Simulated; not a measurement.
# Ca on Pt(111): change of the work function

How does one ordered layer of Ca (hcp site) change the work function of Pt(111), and what dipole does each adsorbate carry?

Method: plane-wave DFT, PBE, built-in PAW, in the first sound run; inputs show where later runs differ.

Most raw output is cut from this account.

**1. The starting structure**

The cell holds 4 atoms: 4 Pt. Its edges and angles: a = 2.772 Å, b = 2.772 Å, c = 24.790 Å, α = 90.0°, β = 90.0°, γ = 60.0°. Vacuum lies along c.

**2. The clean slab**

The bare slab comes first, as the zero from which every change is counted. The two lowest layers are held at bulk places and the upper ones relax. The dipole correction removes the false field that a one-sided slab makes across the periodic vacuum, so each face gets a flat vacuum level of its own.

Input file input.yaml:

```yaml
crystal:
  lattice:
    - [2.7718585823, 0.0, 0.0]
    - [1.3859292911, 2.4004999479, 0.0]
    - [0.0, 0.0, 24.7896391657]
  atoms:
    - { symbol: Pt, position: [0.0, 0.0, 0.3630549013] }
    - { symbol: Pt, position: [0.3333333333, 0.3333333333, 0.4543516338] }
    - { symbol: Pt, position: [0.6666666667, 0.6666666667, 0.5456483662] }
    - { symbol: Pt, position: [0.0, 0.0, 0.6369450987] }
kpoints:
  mp_grid: { grid: [12, 12, 1] }
hamiltonian:
  xc: pbe
scf:
  occupations: { method: fermi_dirac, width: 0.1 }
  convergence: { dr2_threshold: 1.0e-08 }
efield:
  axis: 3
  dipole_correction: true
  ramp_position: 0.97
  ramp_width: 0.06
relax:
  f_tol: 0.02
  max_steps: 60
  constraints: [{ sites: [0, 1] }]
output:
  write_potential: true
  write_density: true
  volumetric_format: npy
```

The run is started by

```console
dft run input.yaml --threads 4 --pin off --max-ram 6144MiB --backend cpu --events-out ev --progress --plain --runs-dir out
```

Elapsed: 28 s, on 4 threads of Arm Neoverse N1, shared host; peak memory 0.48 GiB; 1.8 min of CPU time.

Step by step:

| step | energy less that of the first step (eV) | largest force component (eV/Å) |
| --- | --- | --- |
| 1 | 0.0000 | 0.4882 |
| 2 | -0.0114 | 0.3306 |
| 3 | -0.0224 | 0.0711 |
| 4 | -0.0228 | 0.0003 |

The run keeps the 6 symmetry operations that it works with, so distortions that break them were not tested.

The atoms that moved most (Å):

```
atom     dx     dy     dz  length
 Pt4  0.000  0.000  0.116   0.116
 Pt3  0.000  0.000  0.044   0.044
```

This step gave:

```yaml
energy_at_zero_smearing: -50090.8990 eV
work_function_upper_face: 5.703 eV
work_function_lower_face: 5.672 eV
dipole_along_the_normal: -0.001156 e·Å
step_between_the_vacuum_levels: 0.03145 eV
```

Running mean over 2.263 Å of the planar mean; the ramp of the sawtooth is left out. Table of electron's electrostatic potential energy less the Fermi level by z:

z (Å), electron's electrostatic potential energy less the Fermi level (eV) and a bar from the least value:
```
        4        5.7 ##############################
        5        5.7 ##############################
        6        5.6 ##############################
        7        4.6 ############################
        8       -5.0 ############
        9      -11.6 #
       10      -12.1 
       11      -12.2 
       12      -11.8 #
       13      -11.9 
       14      -11.8 #
       15      -11.2 ##
       16      -11.3 #
       17       -3.7 ##############
       18        4.9 #############################
       19        5.7 ##############################
       20        5.7 ##############################
       21        5.7 ##############################
```

The relaxation took 4 steps and lowered the energy by 0.023 eV; the largest force on the free atoms ends at 3.5e-4 eV/Å.

The work function of the upper face is 5.70 eV.

**3. The covered slab**

System of this step: Ca/Pt(111). The cell holds 17 atoms: 16 Pt and 1 Ca. Cell: a = 5.544 Å, b = 5.544 Å, c = 27.764 Å, α = 90.0°, β = 90.0°, γ = 60.0°. Vacuum lies along c.

The clean slab as it ended is repeated in the plane and the adsorbate is set on one face; the cell's size fixes the coverage, and the k-mesh shrinks with it to keep the sampling density about even. Adsorbate and upper layers relax, since the dipole depends on the height.

Input file input.yaml:

```yaml
crystal:
  lattice:
    - [5.5437171645, 1.0e-10, 0.0]
    - [2.7718585822, 4.8009998959, 0.0]
    - [0.0, 0.0, 27.7640086859]
  atoms:
    - { symbol: Pt, position: [0.0, 0.0, 0.3241606823] }
    - { symbol: Pt, position: [0.1666666667, 0.1666666667, 0.4056767588] }
    - { symbol: Pt, position: [0.3333333333, 0.3333333333, 0.4887612846] }
    - { symbol: Pt, position: [0.0, 0.0, 0.5728817345] }
    - { symbol: Pt, position: [0.0, 0.5, 0.3241606823] }
    - { symbol: Pt, position: [0.1666666667, 0.6666666667, 0.4056767588] }
    - { symbol: Pt, position: [0.3333333333, 0.8333333333, 0.4887612846] }
    - { symbol: Pt, position: [0.0, 0.5, 0.5728817345] }
    - { symbol: Pt, position: [0.5, 0.0, 0.3241606823] }
    - { symbol: Pt, position: [0.6666666667, 0.1666666667, 0.4056767588] }
    - { symbol: Pt, position: [0.8333333333, 0.3333333333, 0.4887612846] }
    - { symbol: Pt, position: [0.5, 0.0, 0.5728817345] }
    - { symbol: Pt, position: [0.5, 0.5, 0.3241606823] }
    - { symbol: Pt, position: [0.6666666667, 0.6666666667, 0.4056767588] }
    - { symbol: Pt, position: [0.8333333333, 0.8333333333, 0.4887612846] }
    - { symbol: Pt, position: [0.5, 0.5, 0.5728817345] }
    - { symbol: Ca, position: [0.3333333333, 0.3333333333, 0.6758393177] }
kpoints:
  mp_grid: { grid: [6, 6, 1] }
hamiltonian:
  xc: pbe
scf:
  occupations: { method: fermi_dirac, width: 0.1 }
  convergence: { dr2_threshold: 1.0e-08 }
efield:
  axis: 3
  dipole_correction: true
  ramp_position: 0.97
  ramp_width: 0.06
relax:
  f_tol: 0.02
  max_steps: 60
  constraints: [{ sites: [0, 1, 4, 5, 8, 9, 12, 13] }]
output:
  bader: true
  dos: { projected: true, e_range: [-8, 4] }
  write_potential: true
  write_density: true
  volumetric_format: npy
  elf: true
```

The job ended after 7.1 min (4 threads; peak memory 3.2 GiB).

Relaxation path:

| step | energy less that of the first step (eV) | largest force component (eV/Å) |
| --- | --- | --- |
| 1 | 0.0000 | 2.0418 |
| 2 | -0.4811 | 1.8537 |
| 3 | -0.8232 | 1.0903 |
| 4 | -0.9341 | 0.1837 |
| 5 | -0.9486 | 0.1199 |
| 6 | -0.9524 | 0.0292 |
| 7 | -0.9525 | 0.0025 |

Forces are held to the 6 operations that the run works with; a distortion that breaks them can't arise in this run.

The atoms that moved most (Å):

```
atom      dx      dy      dz  length
Ca17   0.000   0.000  -0.620   0.620
 Pt4   0.000   0.000   0.175   0.175
Pt16   0.027   0.015   0.032   0.044
Pt12   0.000  -0.031   0.032   0.044
 Pt8  -0.027   0.015   0.032   0.044
Pt15   0.010   0.006   0.017   0.020
Pt11   0.000  -0.011   0.017   0.020
 Pt7  -0.010   0.006   0.017   0.020
```

Numbers from this step:

```yaml
energy_at_zero_smearing: -202182.6125 eV
work_function_upper_face: 2.006 eV
work_function_lower_face: 5.679 eV
dipole_along_the_normal: 0.5403 e·Å
step_between_the_vacuum_levels: -3.673 eV
```

Running mean over 2.263 Å of the planar mean; the ramp of the sawtooth is left out. The electron's electrostatic potential energy less the Fermi level by z:

```csv
z (Å),electron's electrostatic potential energy less the Fermi level (eV)
3.5,5.68
4.0,5.68
4.5,5.68
5.0,5.68
5.5,5.66
6.0,5.62
6.5,5.43
7.0,4.59
7.5,1.22
8.0,-4.96
8.5,-9.97
9.0,-11.6
9.5,-11.9
10.0,-12.1
10.5,-12.1
11.0,-12.2
11.5,-12.1
12.0,-11.6
12.5,-11.4
13.0,-11.7
13.5,-12.0
14.0,-11.6
14.5,-10.7
15.0,-10.6
15.5,-11.3
16.0,-11.6
16.5,-10.6
17.0,-6.96
17.5,-2.61
18.0,-0.720
18.5,-0.672
19.0,-0.361
19.5,0.551
20.0,1.30
20.5,1.65
21.0,1.82
21.5,1.91
22.0,1.96
22.5,1.98
23.0,1.99
23.5,2.00
24.0,2.00
24.5,2.00
```

The density of states has structure finer than the step of the table below, so its rows give means over 0.5 eV, whole bins alone (the curve runs from -8 to 1.98 eV). Peaks (eV: height): -3.31: 43.6, -3.19: 41.8, -2.98: 58.3, -2.59: 54.1, -1.98: 68.1, -0.57: 43.8, -0.48: 42.8.

Density of states against energy, zero at the Fermi level; means over each step:

```csv
energy (eV),density of states (states/eV a cell)
-7.5,2.28
-7.0,5.22
-6.5,10.8
-6.0,17.9
-5.5,21.5
-5.0,16.3
-4.5,19.8
-4.0,23.6
-3.5,30.5
-3.0,32.7
-2.5,21.2
-2.0,26.7
-1.5,25.2
-1.0,24.7
-0.5,25.7
0.0,25.4
0.5,12.5
1.0,5.17
1.5,7.01
```

Projected DOS per atom over height of the atomic layer and energy from the Fermi level. Layers: Pt4 Pt4 Pt4 Pt4 Ca from below.

Ten even steps from '_' (0.01 states/eV) to '@' (2.56 states/eV), each cell a mean:
```
........__
________..
........::
--::::::::
**####==..
##++++**__
**====##__
##==++##__
**--++**..
++====**__
%%++++##__
@@####@@__
++****##__
==++**++__
========__
--====--__
==****==__
--**++--__
::==--..__
..::....__
__________
__________
```
Columns: height of the atomic layer (Å) from 9 to 18.1; rows upwards: energy from the Fermi level (eV) from -7.96 to 1.95.

Electrostatic potential energy in the ca plane at fractional y = 0.331, with atoms of Pt and Ca within 0.2 Å of it. With pseudopotentials it is smooth inside the atoms' cores, unlike the true potential.

Ten even steps from '0' (-53 eV) to '9' (9 eV), each cell a mean:
```
88999888998411489988899999999999999999999999
99999999996000169999999999999999999999999999
99999999995000069999999999999999999999999999
89999989997200379999999999999999999999999999
78998767899755799977899999999999999999999999
46898545899988999865689999999999999999999999
46898545899988999865689988899999999999999999
78999777898644799987899865688999999999999999
89999989997100279999998621268999999999999999
99999999995000069999998400048999999999999999
99999999996000169999998510158999999999999999
88999878998422589988899753578999999999999999
57898656899877899876789987889999999999999999
46898535899999999864689999999999999999999999
57898656899877899866789999999999999999999999
```
Columns run along c (16.0 Å, from fractional 0.33 to 0.90 of the cell; values clipped at the 3rd and 97th percentile), rows up along a (5.5 Å). Atoms in or near the plane, at fractional coordinates: Pt at (0.49, 0.33), Pt at (0.49, 0.83), Ca at (0.65, 0.33).

ELF in the ca plane at fractional y = 0.331, with atoms of Pt and Ca within 0.2 Å of it. It is the smooth field of the valence electrons, not physical close to the nuclei.

Ten even steps from '0' (0.00) to '9' (0.85), each cell a mean:
```
32222333223566532233333221111111110000000000
32111222224777632223322211111111100000000000
32111222224777632223322111111111000000000000
32212232223677632223332221111111100000000000
33222343323444322333333321000111110000000000
43333454322233222344433310000012221100000000
43333454322233222344433111100012322100000000
33222333323455422233332258741002332110000000
32212232223677632223331699983002343210000000
32111222224777632223321799994001343210000000
32212222224777632223321799994001343210000000
32222333223566532223331389962002333210000000
43323444322333322334333124420012332110000000
44333455322233222344433210000012221100000000
43323444322333322344333321000112211000000000
```
Columns run along c (16.0 Å, from fractional 0.33 to 0.90 of the cell), rows up along a (5.5 Å). Atoms in or near the plane, at fractional coordinates: Pt at (0.49, 0.33), Pt at (0.49, 0.83), Ca at (0.65, 0.33).

Valence density in the ca plane at fractional y = 0.331, with atoms of Pt and Ca within 0.2 Å of it. It is the smooth field of the valence electrons, not physical close to the nuclei.

Values in units of 1e0 e/Å³, 8 rows by 16 columns, each cell a mean:
```
0.4 0.2 0.4 0.5 5.5 1.9 0.3 0.4 0.1 0.0 0.0 0.0 0.0 0.0 0.0 0.0
0.3 0.2 0.3 0.6 7.9 2.8 0.3 0.3 0.1 0.0 0.0 0.0 0.0 0.0 0.0 0.0
0.8 0.4 1.1 0.4 1.4 0.6 0.6 0.7 0.1 0.0 0.0 0.0 0.0 0.0 0.0 0.0
1.1 0.5 1.5 0.3 0.6 0.3 0.8 1.0 0.2 0.2 0.0 0.0 0.0 0.0 0.0 0.0
0.4 0.2 0.4 0.5 5.5 1.9 0.3 0.4 1.1 3.0 0.2 0.0 0.0 0.0 0.0 0.0
0.3 0.2 0.3 0.6 7.9 2.8 0.3 0.3 1.6 4.4 0.2 0.0 0.0 0.0 0.0 0.0
0.8 0.4 1.1 0.4 1.4 0.6 0.6 0.7 0.3 0.6 0.0 0.0 0.0 0.0 0.0 0.0
1.1 0.5 1.5 0.3 0.6 0.3 0.8 1.0 0.1 0.0 0.0 0.0 0.0 0.0 0.0 0.0
```
Columns run along c (16.0 Å, from fractional 0.33 to 0.90 of the cell), rows up along a (5.5 Å). Atoms in or near the plane, at fractional coordinates: Pt at (0.49, 0.33), Pt at (0.49, 0.83), Ca at (0.65, 0.33).

The relaxation took 7 steps and lowered the energy by 0.95 eV; the largest force on the free atoms ends at 0.0025 eV/Å.

By hand: a sheet of dipoles makes a step −p/(ε₀A) in the electron's potential. With e/ε₀ = 180.95 V·Å, p = 0.5403 e·Å and A = 26.62 Å², that is −180.95 × (0.5403) / 26.62 = -3.673 eV, and the two vacuum levels of the run differ by -3.673 eV.

The covered face has 2.01 eV, -3.70 eV against the clean one; the bare back face has moved by +0.01 eV, a measure of how thin the slab is.

**4. Work function against coverage**

This step: plane-wave DFT, PBE, built-in PAW; work function against coverage.

The runs are now put side by side.

This step gave:

```yaml
work_function_of_the_clean_face: 5.703 eV
largest_change_of_the_work_function: -3.697 eV
```

Table of work function of the covered face by coverage:

```csv
coverage (adsorbates/nm²),work function of the covered face (eV)
0.00,5.70
3.76,2.01
```

The dipole per adsorbate comes from the change of the cell's dipole. Coverage, by row:

| coverage (1/nm²) | coverage (ML) | work function (eV) | change (eV) | dipole per adsorbate, positive end outwards (debye) | mean height of the added atoms over the highest substrate atom (Å) |
| --- | --- | --- | --- | --- | --- |
| 3.757 | 0.25 | 2.006 | -3.697 | 2.617 | 2.064 |

**5. The slab at 0.25 ML, atoms frozen**

This step: plane-wave DFT, PBE, built-in PAW.

To see where the charge goes, the covered slab, the bare substrate and the adsorbate layer are each run at the same frozen positions and on the same grid.

Input file input.yaml:

```yaml
crystal:
  lattice:
    - [5.5437171645, 1.0e-10, 0.0]
    - [2.7718585822, 4.8009998959, 0.0]
    - [0.0, 0.0, 27.7640086859]
  atoms:
    - { symbol: Pt, position: [0.0, 0.0, 0.3241606823] }
    - { symbol: Pt, position: [0.1666666667, 0.1666666667, 0.4056767588] }
    - { symbol: Pt, position: [0.3333333333, 0.3333333333, 0.4892874362] }
    - { symbol: Pt, position: [0.0, 0.0, 0.5791918645] }
    - { symbol: Pt, position: [0.0, 0.5, 0.3241606823] }
    - { symbol: Pt, position: [0.1666666667, 0.6666666667, 0.4056767588] }
    - { symbol: Pt, position: [0.3310222617, 0.8344888692, 0.4893652633] }
    - { symbol: Pt, position: [-0.0064254572, 0.5032127286, 0.5740366601] }
    - { symbol: Pt, position: [0.5, 0.0, 0.3241606823] }
    - { symbol: Pt, position: [0.6666666667, 0.1666666667, 0.4056767588] }
    - { symbol: Pt, position: [0.8344888692, 0.3310222617, 0.4893652633] }
    - { symbol: Pt, position: [0.5032127286, -0.0064254572, 0.5740366601] }
    - { symbol: Pt, position: [0.5, 0.5, 0.3241606823] }
    - { symbol: Pt, position: [0.6666666667, 0.6666666667, 0.4056767588] }
    - { symbol: Pt, position: [0.8344888692, 0.8344888692, 0.4893652633] }
    - { symbol: Pt, position: [0.5032127286, 0.5032127286, 0.5740366601] }
    - { symbol: Ca, position: [0.3333333333, 0.3333333333, 0.6535211133] }
kpoints:
  mp_grid: { grid: [6, 6, 1] }
hamiltonian:
  xc: pbe
scf:
  occupations: { method: fermi_dirac, width: 0.1 }
  convergence: { dr2_threshold: 1.0e-08 }
efield:
  axis: 3
  dipole_correction: true
  ramp_position: 0.97
  ramp_width: 0.06
output:
  write_potential: true
  write_density: true
  volumetric_format: npy
```

It took 72 s on 4 threads; peak memory 2.9 GiB.

Numbers from this step:

* work function, upper face: 2.007 eV
* work function, lower face: 5.680 eV
* dipole along the normal: 0.5402 e·Å

The work function of the upper face is 2.01 eV.

**6. The substrate of the 0.25 ML cell alone**

System of this step: Ca/Pt(111), substrate alone, atoms held. The cell holds 16 atoms: 16 Pt. Cell: a = 5.544 Å, b = 5.544 Å, c = 27.764 Å, α = 90.0°, β = 90.0°, γ = 60.0°. Vacuum lies along c.

The second part, atoms unmoved.

Edit input.yaml of step 5 so:

```diff
@@ -22,3 +22,2 @@
     - { symbol: Pt, position: [0.5032127286, 0.5032127286, 0.5740366601] }
-    - { symbol: Ca, position: [0.3333333333, 0.3333333333, 0.6535211133] }
 kpoints:
```

Wall time 65 s (4 threads); peak memory 2.8 GiB.

This step gave:

| Property | Result |
| --- | --- |
| energy at zero smearing | -200363.5066 eV |
| work function, upper face | 5.734 eV |
| work function, lower face | 5.676 eV |
| dipole along the normal | -0.008552 e·Å |
| step between the vacuum levels | 0.05815 eV |

The work function of the upper face is 5.73 eV.

**7. The adsorbate layer of the 0.25 ML cell alone**

System of this step: Ca/Pt(111), adsorbate layer alone, atoms held. The cell holds 1 atom: 1 Ca. Cell: a = 5.544 Å, b = 5.544 Å, c = 27.764 Å, α = 90.0°, β = 90.0°, γ = 60.0°. Vacuum lies along c.

The third part; a free layer of atoms may carry a moment, so spin is on.

input.yaml, the sections that differ from step 6:

```yaml
crystal:
  lattice:
    - [5.5437171645, 1.0e-10, 0.0]
    - [2.7718585822, 4.8009998959, 0.0]
    - [0.0, 0.0, 27.7640086859]
  atoms:
    - { symbol: Ca, position: [0.3333333333, 0.3333333333, 0.6535211133], spin: 1.0 }
magnetization:
  spin_polarized: true
# kpoints, hamiltonian, scf, efield, output: as in step 6
```

Run time: 10 s. Hardware: 4 threads; peak memory 0.82 GiB.

Numbers from this step:

| Item | Value |
| --- | --- |
| energy at zero smearing | -1815.2386 eV |
| dipole along the normal | 1.36e-7 e·Å |

At this spacing and smearing the free layer keeps no moment.

**8. Where the charge went at 0.25 ML**

This step: plane-wave DFT, PBE, built-in PAW; density difference on adsorption.

The densities of the parts are taken from that of the whole and averaged over planes; the first moment of what is left gives the step in the potential.

This step gave:

```yaml
largest_charge_moved: 0.01219 e/Å²
potential_step_from_the_moved_charge: -3.731 eV
```

The electron density difference oscillates, so the rows of the table below give means over windows of 1 Å about each position, cut where the curve ends. Its maxima inside the range that stand out by 2 % of the span (Å: e/Å³): 9.4: 2.7e-4, 10.8: 0.00113, 11.7: 5.6e-4, 14.2: 0.00358, 15.5: -0.00182, 16.1: -0.00124, 17.1: 0.0220, 18.7: -0.00210. Its minima: 9.0: -3.3e-4, 10.0: -3.3e-4, 11.3: -0.00183, 13.6: -5.9e-4, 15.0: -0.00509, 15.8: -0.00289, 16.3: -0.00658, 18.2: -0.00406, 19.4: -0.00802.

Planar mean, whole system less its parts. The electron density difference by z; means over each step:

```csv
z (Å),electron density difference (e/Å³)
5,9.3e-7
6,6.7e-6
7,1.5e-5
8,-5.6e-5
9,5.2e-5
10,-1.2e-4
11,-1.0e-4
12,1.9e-4
13,1.7e-6
14,0.00142
15,-0.00315
16,-0.00296
17,0.0153
18,-4.2e-4
19,-0.00549
20,-0.00441
21,-4.9e-4
22,1.0e-4
23,6.3e-5
24,2.0e-5
25,5.3e-6
26,1.2e-6
```

Planar mean, whole system less its parts. Electrons moved below z against z:

| z (Å) | electrons moved below z (e/Å²) |
| --- | --- |
| 5 | 4.2e-7 |
| 6 | 3.5e-6 |
| 7 | 1.9e-5 |
| 8 | -2.0e-5 |
| 9 | -2.3e-5 |
| 10 | -9.2e-5 |
| 11 | 2.8e-4 |
| 12 | -5.8e-5 |
| 13 | -3.8e-6 |
| 14 | 3.5e-4 |
| 15 | -3.2e-4 |
| 16 | -0.00291 |
| 17 | 0.00339 |
| 18 | 0.0117 |
| 19 | 0.00802 |
| 20 | 0.00140 |
| 21 | -1.6e-4 |
| 22 | -1.3e-4 |
| 23 | -4.6e-5 |
| 24 | -1.2e-5 |
| 25 | -2.7e-6 |
| 26 | -4.2e-7 |

[end of part 1 of 2]

[Logs are printed without paths, hosts, clocks, repeated set-up lines and the standing remarks that a program may print on its own settings, such as how far it seeks lower states.]

[Hosts, paths, dates, database ids (printed as entryN), source tags and the programs' standing remarks are cut or masked in the printed files.]

[Maps of the electrostatic potential energy from the program leave out the sawtooth potential of an applied field or a dipole correction, so their vacuum need not be flat; planar profiles and work functions include it.]

[The density of states shown here was stored with 400 of the rows of the run's finer table, so its peaks can read low, often by over a quarter, or be missed, and its means over a window can be off by a tenth or more.]
